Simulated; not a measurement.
Computed results, one entry a study.

```cif
data_k2h4ru
_symmetry_space_group_name_H-M 'I4/mmm'
_symmetry_Int_Tables_number 139
_cell_length_a 6.1078
_cell_length_b 6.1078
_cell_length_c 7.4618
_cell_angle_alpha 90.000
_cell_angle_beta 90.000
_cell_angle_gamma 90.000
_cell_volume 278.37
loop_
_atom_site_label
_atom_site_type_symbol
_atom_site_symmetry_multiplicity
_atom_site_Wyckoff_symbol
_atom_site_fract_x
_atom_site_fract_y
_atom_site_fract_z
_atom_site_occupancy
Ru1 Ru 2 a 0.00000 0.00000 0.00000 1
K1 K 4 d 0.00000 0.50000 0.25000 1
H1 H 8 h 0.29925 0.29925 0.50000 1
_calc_subject 'K2H4Ru, from a guessed structure to a relaxed one'
_calc_method 'DFT, PBE, plane-wave PAW, files of the set soft_1, scalar-relativistic, no spin, cell and ions relaxed at zero pressure; PAW set soft_1 (and 1 further level or step)'
_calc_program 'unnamed code'
_calc_settings_of_one_run 'cutoff 420 eV, 7×7×7 k-mesh, Fermi-Dirac occupations, smearing width 0.05 eV, PAW set soft 1'
_calc_cost '2 runs, 18 s in all on 4 threads of Arm Neoverse V2, shared host (the runs of this entry)'
_calc_notes 'Bands cross the Fermi level, so it is a metal or semimetal at this level. The runs have no spin, and magnetism wasn’t tested.'
_calc_space_group_relaxed 'I4/mmm'
_calc_conventional_cell 'a = 6.108, b = 6.108, c = 7.462 Å; α = 90.0°, β = 90.0°, γ = 90.0°'
_calc_volume_per_atom '19.88 Å³ (guess 17.67)'
```

[Logs are printed without paths, hosts, clocks, repeated set-up lines and the standing remarks that a program may print on its own settings, such as how far it seeks lower states.]

[Hosts, paths, dates, database ids (printed as entryN), source tags and the programs' standing remarks are cut or masked in the printed files.]
